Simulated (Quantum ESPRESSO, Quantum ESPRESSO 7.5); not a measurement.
## NaCl, rock salt type, strained in the (001) plane: a series in biaxial strain in the plane

What law, if any, do the results for NaCl, rock salt type, strained in the (001) plane follow against biaxial strain in the plane?

Program: Quantum ESPRESSO 7.5. Level of theory: plane-wave DFT, PBE, GBRV ultrasoft pseudopotentials. Results are calculated unless marked as measured.

Most raw output is cut from this account.

## 1. Starting point

The structure is cubic, space group Fm-3m (No. 225). The conventional cell has a = 5.700 Å, b = 5.700 Å, c = 5.700 Å, α = 90.00°, β = 90.00°, γ = 90.00°. Nearest to Na lie 6 Cl at 2.85 Å. Nearest to Cl lie 6 Na at 2.85 Å. Farther neighbours and most contacts between anions are not listed.

Set-up: The cubic cell is relaxed first; each member is held at its strain in the plane while the axis along [001] relaxes. pwcond (ikind = 0) gives the complex bands along [001] at three points across. Fixed occupations.

Members -2, -1, 0, 1 and 2 took the same steps and show in the table alone.

## 2. Variable-cell relaxation of the reference

The bulk crystal is relaxed in cell and atoms; the members are built on its lattice constants.

ref.vc.in reads:

```
&control
  prefix = 'ref.vc'
  outdir = './out'
  pseudo_dir = './pseudo'
  nstep = 40
  forc_conv_thr = 0.001
  calculation = 'vc-relax'
/
&system
  ibrav = 0
  nat = 4
  ntyp = 2
  ecutwfc = 50
  ecutrho = 250
  occupations = 'fixed'
/
&electrons
  conv_thr = 1e-10
  mixing_beta = 0.6
  electron_maxstep = 120
/
&ions
/
&cell
  press_conv_thr = 0.2
/
ATOMIC_SPECIES
  Na  22.9898  na_pbe_v1.5.uspp.F.UPF
  Cl  35.4500  cl_pbe_v1.4.uspp.F.UPF
CELL_PARAMETERS angstrom
  4.03050865276332 0.00000000000000 0.00000000000000
  0.00000000000000 4.03050865276332 0.00000000000000
  0.00000000000000 0.00000000000000 5.70000000000000
ATOMIC_POSITIONS crystal
  Na  0.000000000000 0.000000000000 0.000000000000
  Cl  0.500000000000 0.500000000000 0.000000000000
  Na  0.500000000000 0.500000000000 0.500000000000
  Cl  0.000000000000 0.000000000000 0.500000000000
K_POINTS automatic
  6 6 6 0 0 0
```

The run is started by

```bash
$ OMP_NUM_THREADS=1 mpirun -n 4 pw.x -nk 4 -in ref.vc.in > ref.vc.out
```

The job ended after 25 s (4 MPI ranks of Intel Xeon Platinum 8375C at 2.90GHz (Ice Lake), shared host; peak memory 0.48 GiB; 1.7 min of CPU time).

Little changed from the start: no atom moved by 0.005 Å and no cell edge by 0.1 %.

 The last row is no step: it is a fresh SCF in the final cell with a new plane-wave basis, +0 meV from the row before.

Numbers from this step:

```
free energy                    : -3507.6561 eV
valence top, on the run's zero : 0.7638 eV
```

## 3. Relaxing cell and ions, -4 %

What the set-up leaves free in this member is relaxed.

m0.relax.in is the input of step 2 with these lines changed:

```diff
@@ -1,3 +1,3 @@
 &control
-  prefix = 'ref.vc'
+  prefix = 'm0.relax'
   outdir = './out'
@@ -24,3 +24,4 @@
 &cell
-  press_conv_thr = 0.2
+  cell_dofree = 'z'
+  press_conv_thr = 0.3
 /
@@ -30,5 +31,5 @@
 CELL_PARAMETERS angstrom
-  4.03050865276332 0.00000000000000 0.00000000000000
-  0.00000000000000 4.03050865276332 0.00000000000000
-  0.00000000000000 0.00000000000000 5.70000000000000
+  3.86943300864000 0.00000000000000 0.00000000000000
+  0.00000000000000 3.86943300864000 0.00000000000000
+  0.00000000000000 0.00000000000000 5.70021677800000
 ATOMIC_POSITIONS crystal
```

The run is started by

```bash
$ OMP_NUM_THREADS=1 mpirun -n 4 pw.x -nk 4 -in m0.relax.in > m0.relax.out
```

It took 57 s on 4 MPI ranks; peak memory 0.46 GiB.

Relaxation path:

```csv
step,energy less that of the first step (eV),largest force (eV/Å),volume (Å³)
1,0.0000,0.0000,85.35
2,-0.0010,0.0000,85.50
3,-0.0022,0.0000,85.73
4,-0.0037,0.0000,86.07
5,-0.0053,0.0000,86.59
6,-0.0059,0.0000,87.18
7,-0.0064,0.0000,87.18
```

```csv
"conventional cell, symmetrised",before,after,change
a (Å),3.869,3.869,+0.0 %
b (Å),3.869,3.869,+0.0 %
c (Å),5.700,5.823,+2.1 %
volume (Å³/atom),21.34,21.80,+2.1 %
```

Final coordinates:

```cif
data_structure
_symmetry_space_group_name_H-M 'P 1'
_symmetry_Int_Tables_number 1
_cell_length_a 3.8694
_cell_length_b 3.8694
_cell_length_c 5.8228
_cell_angle_alpha 90.000
_cell_angle_beta 90.000
_cell_angle_gamma 90.000
_cell_volume 87.18
loop_
_atom_site_label
_atom_site_type_symbol
_atom_site_fract_x
_atom_site_fract_y
_atom_site_fract_z
_atom_site_occupancy
Na1 Na 0.00000 0.00000 0.00000 1
Cl2 Cl 0.50000 0.50000 0.00000 1
Na3 Na 0.50000 0.50000 0.50000 1
Cl4 Cl 0.00000 0.00000 0.50000 1
```

 The last row is no step: it is a fresh SCF in the final cell with a new plane-wave basis, -0 meV from the row before.

This step gave:

```
free energy                    : -3507.5946 eV
valence top, on the run's zero : 1.234 eV
```

## 4. SCF with pw.x, -4 %

The self-consistent run of this member.

m0.scf.in reads:

```
&control
  prefix = 'm0.scf'
  outdir = './out'
  pseudo_dir = './pseudo'
  calculation = 'scf'
  tprnfor = .true.
/
&system
  ibrav = 0
  nat = 4
  ntyp = 2
  ecutwfc = 40
  ecutrho = 200
  occupations = 'fixed'
  nbnd = 20
/
&electrons
  conv_thr = 1e-09
  mixing_beta = 0.6
  electron_maxstep = 120
/
ATOMIC_SPECIES
  Na  22.9898  na_pbe_v1.5.uspp.F.UPF
  Cl  35.4500  cl_pbe_v1.4.uspp.F.UPF
CELL_PARAMETERS angstrom
  3.86943300900000 0.00000000000000 0.00000000000000
  0.00000000000000 3.86943300900000 0.00000000000000
  0.00000000000000 0.00000000000000 5.82276740300000
ATOMIC_POSITIONS crystal
  Na  0.000000000000 0.000000000000 0.000000000000
  Cl  0.500000000000 0.500000000000 0.000000000000
  Na  0.500000000000 0.500000000000 0.500000000000
  Cl  0.000000000000 0.000000000000 0.500000000000
K_POINTS automatic
  6 6 6 0 0 0
```

The run is started by

```bash
$ OMP_NUM_THREADS=1 mpirun -n 4 pw.x -nk 4 -in m0.scf.in > m0.scf.out
```

Wall time 7.6 s (4 MPI ranks); peak memory 0.37 GiB; 30 s of CPU time.

This step gave:

- free energy: -3507.5884 eV
- conduction bottom, on the run's zero: 6.432 eV
- gap by band count: 5.198 eV

## 5. Complex bands with pwcond.x, -4 %

pwcond with ikind = 0 solves for the decaying states at each energy.

m0.cbs.in reads:

```
&inputcond
  outdir = './out'
  prefixl = 'm0.scf'
  band_file = 'm0.cbs'
  ikind = 0
  ewind = 4.0
  epsproj = 1e-05
  nz1 = 7
  energy0 = 7.5
  denergy = -0.15
/
3
  0.00000000 0.00000000 1.00000000
  0.50000000 0.00000000 1.00000000
  0.50000000 0.50000000 1.00000000
58
```

The run is started by

```bash
$ OMP_NUM_THREADS=1 mpirun -n 4 pwcond.x -in m0.cbs.in > m0.cbs.out
```

Wall time 10 s (4 MPI ranks); peak memory 0.27 GiB.

The run ended with an error.

## 6. Variable-cell relaxation, -3 %

m1.relax.in reads:

```
&control
  prefix = 'm1.relax'
  outdir = './out'
  pseudo_dir = './pseudo'
  nstep = 40
  forc_conv_thr = 0.001
  calculation = 'vc-relax'
/
&system
  ibrav = 0
  nat = 4
  ntyp = 2
  ecutwfc = 50
  ecutrho = 250
  occupations = 'fixed'
/
&electrons
  conv_thr = 1e-10
  mixing_beta = 0.6
  electron_maxstep = 120
/
&ions
/
&cell
  cell_dofree = 'z'
  press_conv_thr = 0.3
/
ATOMIC_SPECIES
  Na  22.9898  na_pbe_v1.5.uspp.F.UPF
  Cl  35.4500  cl_pbe_v1.4.uspp.F.UPF
CELL_PARAMETERS angstrom
  3.90973960248000 0.00000000000000 0.00000000000000
  0.00000000000000 3.90973960248000 0.00000000000000
  0.00000000000000 0.00000000000000 5.70021677800000
ATOMIC_POSITIONS crystal
  Na  0.000000000000 0.000000000000 0.000000000000
  Cl  0.500000000000 0.500000000000 0.000000000000
  Na  0.500000000000 0.500000000000 0.500000000000
  Cl  0.000000000000 0.000000000000 0.500000000000
K_POINTS automatic
  6 6 6 0 0 0
```

The run is started by

```bash
$ OMP_NUM_THREADS=1 mpirun -n 4 pw.x -nk 4 -in m1.relax.in > m1.relax.out
```

Elapsed: 58 s, on 4 MPI ranks; peak memory 0.47 GiB.

The steps of the relaxation:

```csv
step,energy less that of the first step (eV),largest force (eV/Å),volume (Å³)
1,0.0000,0.0000,87.13
2,-0.0005,0.0000,87.25
3,-0.0012,0.0000,87.42
4,-0.0021,0.0000,87.68
5,-0.0030,0.0000,88.07
6,-0.0033,0.0000,88.53
7,-0.0037,0.0000,88.53
```

```csv
"conventional cell, symmetrised",before,after,change
a (Å),3.910,3.910,-0.0 %
b (Å),3.910,3.910,-0.0 %
c (Å),5.700,5.791,+1.6 %
volume (Å³/atom),21.78,22.13,+1.6 %
```

 The last row is no step: it is a fresh SCF in the final cell with a new plane-wave basis, -0 meV from the row before.

Read from the output:

| Item | Value |
| --- | --- |
| free energy | -3507.6227 eV |
| valence top, on the run's zero | 1.115 eV |

## 7. SCF with pw.x, -3 %

m1.scf.in reads:

```
&control
  prefix = 'm1.scf'
  outdir = './out'
  pseudo_dir = './pseudo'
  calculation = 'scf'
  tprnfor = .true.
/
&system
  ibrav = 0
  nat = 4
  ntyp = 2
  ecutwfc = 40
  ecutrho = 200
  occupations = 'fixed'
  nbnd = 20
/
&electrons
  conv_thr = 1e-09
  mixing_beta = 0.6
  electron_maxstep = 120
/
ATOMIC_SPECIES
  Na  22.9898  na_pbe_v1.5.uspp.F.UPF
  Cl  35.4500  cl_pbe_v1.4.uspp.F.UPF
CELL_PARAMETERS angstrom
  3.90973960200000 0.00000000000000 0.00000000000000
  0.00000000000000 3.90973960200000 0.00000000000000
  0.00000000000000 0.00000000000000 5.79131871800000
ATOMIC_POSITIONS crystal
  Na  0.000000000000 0.000000000000 0.000000000000
  Cl  0.500000000000 0.500000000000 0.000000000000
  Na  0.500000000000 0.500000000000 0.500000000000
  Cl  0.000000000000 0.000000000000 0.500000000000
K_POINTS automatic
  6 6 6 0 0 0
```

The run is started by

```bash
$ OMP_NUM_THREADS=1 mpirun -n 4 pw.x -nk 4 -in m1.scf.in > m1.scf.out
```

The job ended after 7.8 s (4 MPI ranks; peak memory 0.37 GiB; 30 s of CPU time).

This step gave:

```
free energy                          : -3507.6164 eV
conduction bottom, on the run's zero : 6.254 eV
gap by band count                    : 5.139 eV
```

## 8. Complex bands with pwcond.x, -3 %

m1.cbs.in is the input of step 5 with these lines changed:

```diff
@@ -2,4 +2,4 @@
   outdir = './out'
-  prefixl = 'm0.scf'
-  band_file = 'm0.cbs'
+  prefixl = 'm1.scf'
+  band_file = 'm1.cbs'
   ikind = 0
```

The run is started by

```bash
$ OMP_NUM_THREADS=1 mpirun -n 4 pwcond.x -in m1.cbs.in > m1.cbs.out
```

It took 1.8 min on 4 MPI ranks; peak memory 0.28 GiB.

K across = (0, 0) in the cell's reciprocal vectors; values within 0.0025 1/Å of each other count once, columns are sorted by size at each energy, a dash where no further value was kept. The Im kz of the slowest decaying states by energy, zero at the highest filled level of the SCF mesh:

```csv
energy (eV),decay 1 (Å⁻¹),decay 2 (Å⁻¹),decay 3 (Å⁻¹)
-1.05,0.64,0.879,1.59
-0.75,0.415,0.882,1.56
-0.60,0.19,0.882,1.55
-0.30,0.882,1.52,1.74
-0.15,0.881,1.51,1.74
0.00,0.024,0.151,0.879
0.15,0.152,0.354,0.877
0.30,0.208,0.458,0.875
0.60,0.276,0.585,0.869
0.75,0.3,0.629,0.866
1.05,0.335,0.695,0.859
1.20,0.348,0.721,0.854
1.50,0.367,0.762,0.845
1.65,0.374,0.778,0.84
1.95,0.382,0.805,0.829
2.25,0.386,0.816,0.825
2.40,0.385,0.81,0.833
2.70,0.381,0.796,0.846
2.85,0.377,0.788,0.851
3.15,0.366,0.772,0.858
3.30,0.359,0.764,0.861
3.60,0.34,0.746,0.864
3.75,0.328,0.736,0.865
4.05,0.3,0.716,0.864
4.20,0.283,0.706,0.863
4.50,0.24,0.683,0.86
4.80,0.18,0.658,0.854
4.95,0.137,0.645,0.851
5.25,0.617,0.843,0.905
5.40,0.602,0.839,0.882
5.70,0.57,0.828,0.834
5.85,0.553,0.808,0.823
6.15,0.514,0.755,0.81
6.30,0.493,0.726,0.803
6.60,0.445,0.666,0.788
6.75,0.417,0.633,0.78
7.05,0.349,0.562,0.762
7.20,0.305,0.522,0.753
7.50,0.146,0.432,0.732
```

## 9. Variable-cell relaxation, 3 %

m7.relax.in reads:

```
&control
  prefix = 'm7.relax'
  outdir = './out'
  pseudo_dir = './pseudo'
  nstep = 40
  forc_conv_thr = 0.001
  calculation = 'vc-relax'
/
&system
  ibrav = 0
  nat = 4
  ntyp = 2
  ecutwfc = 50
  ecutrho = 250
  occupations = 'fixed'
/
&electrons
  conv_thr = 1e-10
  mixing_beta = 0.6
  electron_maxstep = 120
/
&ions
/
&cell
  cell_dofree = 'z'
  press_conv_thr = 0.3
/
ATOMIC_SPECIES
  Na  22.9898  na_pbe_v1.5.uspp.F.UPF
  Cl  35.4500  cl_pbe_v1.4.uspp.F.UPF
CELL_PARAMETERS angstrom
  4.15157916552000 0.00000000000000 0.00000000000000
  0.00000000000000 4.15157916552000 0.00000000000000
  0.00000000000000 0.00000000000000 5.70021677800000
ATOMIC_POSITIONS crystal
  Na  0.000000000000 0.000000000000 0.000000000000
  Cl  0.500000000000 0.500000000000 0.000000000000
  Na  0.500000000000 0.500000000000 0.500000000000
  Cl  0.000000000000 0.000000000000 0.500000000000
K_POINTS automatic
  6 6 6 0 0 0
```

The run is started by

```bash
$ OMP_NUM_THREADS=1 mpirun -n 4 pw.x -nk 4 -in m7.relax.in > m7.relax.out
```

It took 71 s on 4 MPI ranks; peak memory 0.48 GiB.

Relaxation path:

```csv
step,energy less that of the first step (eV),largest force (eV/Å),volume (Å³)
1,0.0000,0.0000,98.25
2,-0.0004,0.0000,98.14
3,-0.0008,0.0000,98.02
4,-0.0014,0.0000,97.84
5,-0.0021,0.0000,97.57
6,-0.0027,0.0000,97.17
7,-0.0028,0.0000,96.91
8,-0.0025,0.0000,96.91
```

```csv
"conventional cell, symmetrised",before,after,change
a (Å),4.152,4.152,+0.0 %
b (Å),4.152,4.152,+0.0 %
c (Å),5.700,5.623,-1.4 %
volume (Å³/atom),24.56,24.23,-1.4 %
```

Final coordinates:

```xyz
4
Lattice="4.1516 0.0000 0.0000 0.0000 4.1516 0.0000 0.0000 0.0000 5.6228" Properties=species:S:1:pos:R:3 pbc="T T T"
Na    0.0000    0.0000    0.0000
Cl    2.0758    2.0758    0.0000
Na    2.0758    2.0758    2.8114
Cl    0.0000    0.0000    2.8114
```

 The last row is no step: it is a fresh SCF in the final cell with a new plane-wave basis, +0 meV from the row before.

Numbers from this step:

* free energy: -3507.6330 eV
* valence top, on the run's zero: 0.4593 eV

## 10. SCF with pw.x, 3 %

m7.scf.in reads:

```
&control
  prefix = 'm7.scf'
  outdir = './out'
  pseudo_dir = './pseudo'
  calculation = 'scf'
  tprnfor = .true.
/
&system
  ibrav = 0
  nat = 4
  ntyp = 2
  ecutwfc = 40
  ecutrho = 200
  occupations = 'fixed'
  nbnd = 20
/
&electrons
  conv_thr = 1e-09
  mixing_beta = 0.6
  electron_maxstep = 120
/
ATOMIC_SPECIES
  Na  22.9898  na_pbe_v1.5.uspp.F.UPF
  Cl  35.4500  cl_pbe_v1.4.uspp.F.UPF
CELL_PARAMETERS angstrom
  4.15157916600000 0.00000000000000 0.00000000000000
  0.00000000000000 4.15157916600000 0.00000000000000
  0.00000000000000 0.00000000000000 5.62280184100000
ATOMIC_POSITIONS crystal
  Na  0.000000000000 0.000000000000 0.000000000000
  Cl  0.500000000000 0.500000000000 0.000000000000
  Na  0.500000000000 0.500000000000 0.500000000000
  Cl  0.000000000000 0.000000000000 0.500000000000
K_POINTS automatic
  6 6 6 0 0 0
```

The run is started by

```bash
$ OMP_NUM_THREADS=1 mpirun -n 4 pw.x -nk 4 -in m7.scf.in > m7.scf.out
```

The job ended after 7.4 s (4 MPI ranks; peak memory 0.39 GiB).

Read from the output:

```
free energy                          : -3507.6267 eV
valence top, on the run's zero       : 0.4594 eV
conduction bottom, on the run's zero : 5.272 eV
gap by band count                    : 4.812 eV
```

## 11. Complex band structure, 3 %

m7.cbs.in is the input of step 8 with these lines changed:

```diff
@@ -2,4 +2,4 @@
   outdir = './out'
-  prefixl = 'm1.scf'
-  band_file = 'm1.cbs'
+  prefixl = 'm7.scf'
+  band_file = 'm7.cbs'
   ikind = 0
```

The run is started by

```bash
$ OMP_NUM_THREADS=1 mpirun -n 4 pwcond.x -in m7.cbs.in > m7.cbs.out
```

Run time: 2 min. Hardware: 4 MPI ranks; peak memory 0.29 GiB; 8 min of CPU time.

K across = (0, 0) in the cell's reciprocal vectors; values within 0.0025 1/Å of each other count once, columns are sorted by size at each energy, a dash where no further value was kept. Im kz of the slowest decaying states against energy, zero at the highest filled level of the SCF mesh:

```csv
energy (eV),decay 1 (Å⁻¹),decay 2 (Å⁻¹),decay 3 (Å⁻¹)
-1.05,0.619,0.714,1.56
-0.75,0.383,0.738,1.54
-0.60,0.105,0.747,1.53
-0.30,0.758,1.5,1.65
-0.15,0.762,1.49,1.64
0.00,0.025,0.092,0.766
0.15,0.181,0.322,0.768
0.30,0.233,0.435,0.769
0.60,0.298,0.571,0.77
0.75,0.32,0.617,0.77
1.05,0.352,0.687,0.767
1.20,0.364,0.714,0.765
1.50,0.38,0.758,1.33
1.65,0.386,0.757,0.775
1.95,0.391,0.749,0.804
2.25,0.391,0.74,0.827
2.40,0.389,0.735,0.836
2.70,0.381,0.724,0.851
2.85,0.375,0.717,0.857
3.15,0.358,0.704,0.866
3.30,0.348,0.696,0.869
3.60,0.323,0.681,0.875
3.75,0.307,0.672,0.876
4.05,0.268,0.654,0.878
4.20,0.244,0.644,0.877
4.50,0.18,0.623,0.876
4.80,0.038,0.6,0.872
4.95,0.587,0.87,0.917
5.25,0.56,0.864,0.872
5.40,0.545,0.848,0.86
5.70,0.513,0.798,0.851
5.85,0.495,0.772,0.846
6.15,0.455,0.717,0.835
6.30,0.432,0.687,0.829
6.60,0.379,0.624,0.815
6.75,0.346,0.59,0.807
7.05,0.254,0.514,0.791
7.20,0.171,0.472,0.782
7.50,0.12,0.372,0.762
```

[end of part 1 of 2]

[Logs are printed without paths, hosts, clocks, repeated set-up lines and the standing remarks that a program may print on its own settings, such as how far it seeks lower states.]

[Hosts, paths, dates, database ids (printed as entryN), source tags and the programs' standing remarks are cut or masked in the printed files.]

[Maps of the electrostatic potential energy from the unnamed code leave out the sawtooth potential of an applied field or a dipole correction, so their vacuum need not be flat; planar profiles and work functions include it.]
